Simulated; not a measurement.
# Effective band structure of Mg3MnBr8 (Mg on 75 % of the Mn sites, one arrangement), part 3 of 3

Wanted: the spectral function A(k,E) of Mg3MnBr8 (Mg on 75 % of the Mn sites, one arrangement) along the parent's path.

DFT, PBEsol, plane-wave PAW, default files, scalar-relativistic.

So far: The starting structure; Relaxation; Unfolding onto the small cell.

The structure was built from a prototype and need not be the compound's stable phase.

## (3) Unfolding onto the small cell (continued)

Valence density in the ac plane of the conventional cell at fractional y = 0.000, with atoms of Br and Mg and Mn within 0.2 Å of it. It is the smooth field of the valence electrons, not physical close to the nuclei.

Values in e/Å³, 13 rows by 16 columns, each cell a mean:
```
 0  1  1  0  0  0  0  0  0  1  1  0  0  0  0  0
 1  1  1  0  0  0  0  0  1  1  1  0  0  0  0  0
 1  1  0  0  0  0  0  1  1  1  0  0  0  0  0  1
 1  0  0  0  0  0  0  1  1  0  0  0  0  0  0  1
 0  0  0  0  0  0  0  0  0  0  0  0  0  0  0  0
 8  2  0  0  0  0  0  1  6  1  0  0  0  0  0  1
13  0  0  0  0  0  0 10 12  0  0  0  0  0  0 11
 1  0  0  0  0  0  0  3  0  0  0  0  0  0  1  5
 0  0  0  0  0  0  0  0  0  0  0  0  0  0  0  0
 1  0  0  0  0  0  0  1  1  0  0  0  0  0  0  1
 1  0  0  0  0  0  1  1  1  0  0  0  0  0  1  1
 0  0  0  0  0  0  1  1  0  0  0  0  0  0  1  1
 0  0  0  0  0  0  1  0  0  0  0  0  0  0  1  0
```
Columns run along a (12.5 Å), rows up along c (9.1 Å), edges of the conventional cell, whose origin can differ from the input's. Atoms in or near the plane, at fractional coordinates: Br at (0.55, 0.83), Br at (0.05, 0.83), Br at (0.45, 0.17), Br at (0.95, 0.17), Mg at (0.50, 0.50), Mn at (0.00, 0.50).

The spectra weight each projected shell by its atomic cross section (Dirac–Hartree–Slater) and angular factor, for unpolarised light with the analyser at 54.7° from the beam. Broadening, on top of any smearing of the DOS itself: a Gaussian of 0.35 eV and a Lorentzian of 0.05 eV plus 0 times the binding energy (full widths), Fermi edge at 300 K. Curves are cut 10 eV under the photon energy, above any shell that the free atom's threshold puts out of reach, or at the lower edge of the window: 11.2 eV at 21.2 eV, 16.9 eV at 40.8 eV, 16.9 eV at 100 eV, 16.9 eV at 1486.7 eV and 16.9 eV at 5414.7 eV. A star in tables and legends marks shells that hold the states left over by the projection (1.1 % of the filled ones), a stand-in for orbitals that the files don't project on. Dipole terms alone, which is rough above 3 keV; no background, satellites or final-state effects.

Share of each shell in the spectrum's area (%), by photon energy:

```csv
shell,21.2 eV,40.8 eV,100 eV,1486.7 eV,5414.7 eV
Br 4s,0.0,4.9,17.2,32.0,49.9
Br 4p,95.7,47.5,22.2,64.6,49.0
Mn 3d,4.2,46.4,59.4,2.5,0.3
```

The largest force component on a free atom is 0.013 eV/Å, so the atoms are at rest for these settings too.

## (4) Other settings

This step: DFT, PBEsol, plane-wave PAW, default files, scalar-relativistic; changed: basis.ecutwfc = "22.0 Ry", scf.occupations.method = "cold", scf.occupations.width = 0.1.

Other settings are tried.

input.yaml reads:

```yaml
crystal:
  lattice:
    - [-3.81125, 0.0, 6.25125]
    - [-3.81125, 0.0, -6.25125]
    - [3.81125, -6.6012786403, 0.0]
  atoms:
    - { symbol: Br, position: [0.548129451, 0.7877195205, 0.3339652521] }
    - { symbol: Br, position: [0.5467376265, 0.7865892008, 0.8333268273] }
    - { symbol: Br, position: [0.0462457317, 0.2858358011, 0.3339652521] }
    - { symbol: Br, position: [0.0461963694, 0.2858951596, 0.832091529] }
    - { symbol: Br, position: [0.4532623735, 0.2134107992, 0.1666731727] }
    - { symbol: Br, position: [0.451870549, 0.2122804795, 0.6660347479] }
    - { symbol: Br, position: [0.9538036306, 0.7141048404, 0.167908471] }
    - { symbol: Br, position: [0.9537542683, 0.7141641989, 0.6660347479] }
    - { symbol: Mg, position: [0.5, 0.5, 0.5] }
    - { symbol: Mg, position: [0.5, 0.5, 0.0] }
    - { symbol: Mn, position: [0.0, 0.0, 0.5], spin: 4.0 }
    - { symbol: Mg, position: [0.0, 0.0, 0.0] }
magnetization:
  spin_polarized: true
kpoints:
  mp_grid: { grid: [4, 4, 4] }
scf:
  occupations: { method: cold, width: 0.1 }
  n_extra_bands: 17
hamiltonian:
  xc: pbesol
  pseudopotentials: { kind: paw }
output:
  forces: true
  stress: true
  eigenstates:
    kpoints:
      - [0.0, 0.0, 0.0]
      - [-0.125, -0.125, 0.0]
      - [-0.25, -0.25, 0.0]
      - [-0.375, -0.375, 0.0]
      - [-0.5, -0.5, 0.0]
      - [-0.4166665, -0.4166665, -0.333333]
      # [... 8 more points ...]
      - [0.0833335, 0.0833335, -0.333333]
      - [0.166667, 0.166667, 0.333334]
    e_range: [-9.0, 7.0]
    unfold: { supercell_matrix: [[-1, 0, 1], [-1, 0, -1], [0, -2, 0]] }
basis:
  ecutwfc: "22.0 Ry"
```

The run is started by

```bash
$ dft run input.yaml --threads 8 --pin off --max-ram 12288MiB --backend cpu --events-out ev --progress --plain --runs-dir out
```

Numbers of over 12 decimals in the logs are rounded to 6 here.

The log of the run:

```text
Warning: basis.ecutwfc = 299.325248705868 eV is below the records' recommended 420 eV, and the density's cutoff is lower with it unless basis.ecutrho_ratio is high enough to keep the records' density cutoff: compare with a run at a higher cutoff
[...]
Crystal: 12 atoms, lattice volume = 314.552 Å³
Basis set: ecut = 299.325248705868 eV, 3729 PW (Γ), exchange–correlation on 90×90×90 points (8 copies of the dense FFT grid, shifted against one another)
Bands: 68, of which v1, the nominal top of the filled ones, is band 51 counted from 1 (50 counted from 0)
Symmetry: 4 space group operations
[...]
k-points: 24 of 64
[...]
Starting moments: Σ|m| = 4 μB on 1 of 12 sites
[...]
SCF iter   1: F=—  HF=-31516.853111 eV  |F-HF|=—  |Δ(HF+E_count)|=         —  Δρ=5.70e-2 (↑4.86e-2 ↓5.70e-2)  dr2=5.41e1  dr2_m=1.09e-1  M=3.815 μB ∫|m|=3.823 μB  β_m=0.30  ethr=3.10e-3  ⟨swp⟩=12.2  Hψ=17955  notcnv=0  defer=15
[...]
SCF iter   9: F=—  HF=-31511.938923 eV  |F-HF|=—  |Δ(HF+E_count)|=         —  Δρ=4.34e-5 (↑8.81e-6 ↓4.34e-5)  dr2=6.83e-6  dr2_m=1.64e-6  M=5.000 μB ∫|m|=5.014 μB  β_m=0.94  ethr=8.67e-9  ⟨swp⟩=2.0  Hψ=5572  notcnv=0  defer=564
[...]
iteration 9: the input's own smearing fills from here on; a Gaussian of 0.1 eV has filled iterations ahead of it
SCF iter  10: F=—  HF=-31511.938925 eV  |F-HF|=—  |Δ(HF+E_count)|=   2.14e-6  S|Δr|=    0.00e0  Δρ=4.40e-5 (↑4.40e-5 ↓2.26e-5)  dr2=1.15e-5  dr2_m=4.96e-7  M=5.000 μB ∫|m|=5.014 μB  β_m=0.74  ethr=6.76e-9  ⟨swp⟩=2.0  Hψ=5111  notcnv=0  defer=564
[...]
SCF iter  12: F=-31511.938922 eV  HF=-31511.938922 eV  |F-HF|=1.10e-8  |Δ(HF+E_count)|=   5.15e-8  S|Δr|=    0.00e0  Δρ=9.20e-7 (↑7.62e-7 ↓9.20e-7)  dr2=7.80e-9  dr2_m=1.14e-9  M=5.000 μB ∫|m|=5.014 μB  ethr=9.90e-11  ⟨swp⟩=15.7  Hψ=18257  notcnv=0
SCF 1 converged in 12 iterations: F = -31511.938922 eV  dr2 = 7.80e-9
[...]
this state was not tested for a lower state beside it, because cold or Methfessel-Paxton smearing, or corrected tetrahedra, fill the levels in a way that the test cannot read (fill_not_monotonic; see scf.lower_state_search)
[...]
SCF converged after 12 iterations
Magnetization: 5.0000 μB (53.0000 up, 48.0000 down)
Absolute magnetization: 5.0132 μB (∫|ρ↑−ρ↓|, with the PAW one-centre terms)
[...]
Per-site moments (μB) at R_I (Å): [(0.037704, 1.095156), (0.00263907, 1.098351), (0.037704, 1.095156), (0.038378, 1.095350), (0.00263907, 1.098351), (0.037704, 1.095156), (0.038378, 1.095350), (0.037704, 1.095156), (0.00303383, 1.098351), (0.00317387, 1.098373), (4.363182, 1.095156), (0.00317387, 1.098373)]
Free energy (F): -31511.938922 eV
[...]
Internal energy: -31511.938922 eV  (E = F + TS)
E sigma→0 (E₀):  -31511.938922 eV
Fermi energy:    5.303314 eV
Step filling:    the computed levels leave a gap of 1.9376 eV = 19.4 smearing widths at the electron count; against every level under it full and every level over it empty, smearing changes F+E_penalty+E_count by +6.68e-45 meV and its σ→0 estimate by -1.13e-41 meV
[...]
--- Forces (eV/Å), atoms counted from 1 ---
  atom   1  Br     0.00948337     0.00565140     0.00876553
  atom   2  Br     0.00000000    -0.00019778     0.01380921
  atom   3  Br    -0.00948337     0.00565140     0.00876553
  atom   4  Br     0.00000000    -0.01120665     0.00790932
  atom   5  Br     0.00000000     0.00019778    -0.01380921
  atom   6  Br    -0.00948337    -0.00565140    -0.00876553
  atom   7  Br     0.00000000     0.01120665    -0.00790932
  atom   8  Br     0.00948337    -0.00565140    -0.00876553
  atom   9  Mg     0.00000000     0.00000000     0.00000000
  atom  10  Mg     0.00000000     0.00000000     0.00000000
  atom  11  Mn     0.00000000     0.00000000     0.00000000
  atom  12  Mg     0.00000000    -0.00000000    -0.00000000
  max |Σ_I F_I| component: 5.20e-18 eV/Å
--- Stress (GPa, compression-positive) ---
        0.186161       0.000000       0.000000
        0.000000       0.187030      -0.000467
        0.000000      -0.000467       0.509672
  P = ⅓ Tr σ = 0.2943 GPa (2.943 kbar)
--- Band table (eV; the first three rows and the last of 48) ---
  k-point 0 ↑: bands = [... 47 lower, 2.8062, 2.8675, 2.8676, 3.0207, 4.1336, 4.2101, 7.2716, 8.1806, ... 13 higher]
  k-point 1 ↑: bands = [... 47 lower, 2.7411, 2.7729, 2.7987, 2.9733, 4.0436, 4.2358, 7.9635, 8.6248, ... 13 higher]
  k-point 2 ↑: bands = [... 47 lower, 2.7061, 2.7352, 2.7774, 2.8426, 3.9855, 4.2605, 8.9466, 8.9747, ... 13 higher]
  k-point 23 ↓: bands = [... 47 lower, 2.5664, 6.2235, 6.4095, 6.4332, 6.8734, 7.2149, 9.0090, 9.1130, ... 13 higher]
```

It took 8.7 s on 8 threads of AMD EPYC 7B13 (Zen 3), shared host; peak memory 1.2 GiB.

Residual by cycle:

cycle, log10 residual and a bar from the least value:
```
        1        1.7 ##############################
        2        1.0 ############################
        3        0.4 ##########################
        4       -0.9 ######################
        5       -1.4 #####################
        6       -2.7 #################
        7       -4.0 #############
        8       -5.1 #########
        9       -5.2 #########
       10       -4.9 ##########
       11       -6.3 #####
       12       -8.1
```

The run finished with changed settings (basis.ecutwfc = "22.0 Ry", scf.occupations.method = "cold" and scf.occupations.width = 0.1); it serves as a test.

Side by side:

```csv
quantity,this run,sound run,difference
free energy (eV),-31511.94,-31512.33,0.389
energy at zero smearing (eV),-31511.94,-31512.33,0.389
Fermi energy (eV),5.3033,5.2389,0.0644
absolute magnetization (μB),5.0132,5.0138,-5.6e-4
pressure (GPa),0.29429,0.27390,0.0204
gap on the k-mesh (eV),1.9376,1.9334,0.00420
```

The two runs differ clearly in the pressure: 0.294 GPa against 0.274 GPa.

## (5) Results

```
least gap of the main run, on its meshes and path                                                       : 1.93 eV
valence top among the solved points                                                                     : -0.01 eV, weight 0.29 at (0.00, 0.00, 0.50) of the small cell's zone
conduction bottom among the solved points                                                               : 1.93 eV, weight 0.28 at (0.50, 0.00, 0.00) of the small cell's zone
weight of the stored levels near the edges (6 eV each way at most) held by levels of under half a state : 40 %, in 24.3 levels a point
strongest listed peak within 13 eV of the zero, at 1486.7 eV                                            : 1.9 eV binding, mostly Br 4p
strongest listed peak within 13 eV of the zero, at 21.2 eV                                              : 1.9 eV binding, mostly Br 4p
Mn 3d centre of the filled part                                                                         : -2.27 eV (5.4 states an atom)
```

In words: In Mg3MnBr8 (Mg on 75 % of the Mn sites, one arrangement), 38 % of the unfolded weight of the stored levels near the edges (6 eV each way at most) lies in levels of weight 0.8 or more, which follow one band of the small cell, and 40 % in levels under 0.5 (counting the strongest levels, 40 or so a point); close or degenerate levels can share a band's weight without a visible splitting, and the cell has a gap of 1.93 eV. At 21.2 eV the valence spectrum has its highest listed peaks within 10.8 eV at 1.9 eV (Br 4p) and 4.2 eV (Br 4p). At 1486.7 eV the valence spectrum has its highest listed peaks within 13 eV at 1.9 eV (Br 4p) and 4.3 eV (Br 4p), and the deeper Br 4s line at 14.4 eV is higher still. The shell named is the one with most of the intensity, cross sections included, not always the one with most states there. In the main run, from 1486.7 eV towards hard X-rays the Br 4s share grows by 18 points, as its cross section falls more slowly with photon energy than those of the shells it gains on. The state is magnetic, reached from one typed start; no other magnetic start was tried. The spectra rest on a 4×4×4 mesh, so closely spaced maxima can be ripples of the mesh. The metal moments are parallel here, while many such compounds order antiferromagnetically, which changes gaps and band edges. Semilocal Kohn–Sham gaps are too small. Point labels of the unfolded spectra are those of the small cell's ideal zone; band tables of other cells use their own zones, and a strained cell shifts the points a little. One cell of 12 atoms and one direction of each star were sampled; over many such cells the split levels would merge into broadened bands.

[Logs are printed without paths, hosts, clocks, repeated set-up lines and the standing remarks that a program may print on its own settings, such as how far it seeks lower states.]

[Hosts, paths, dates, database ids (printed as entryN), source tags and the programs' standing remarks are cut or masked in the printed files.]

[Maps of the electrostatic potential energy from the program leave out the sawtooth potential of an applied field or a dipole correction, so their vacuum need not be flat; work functions include it.]
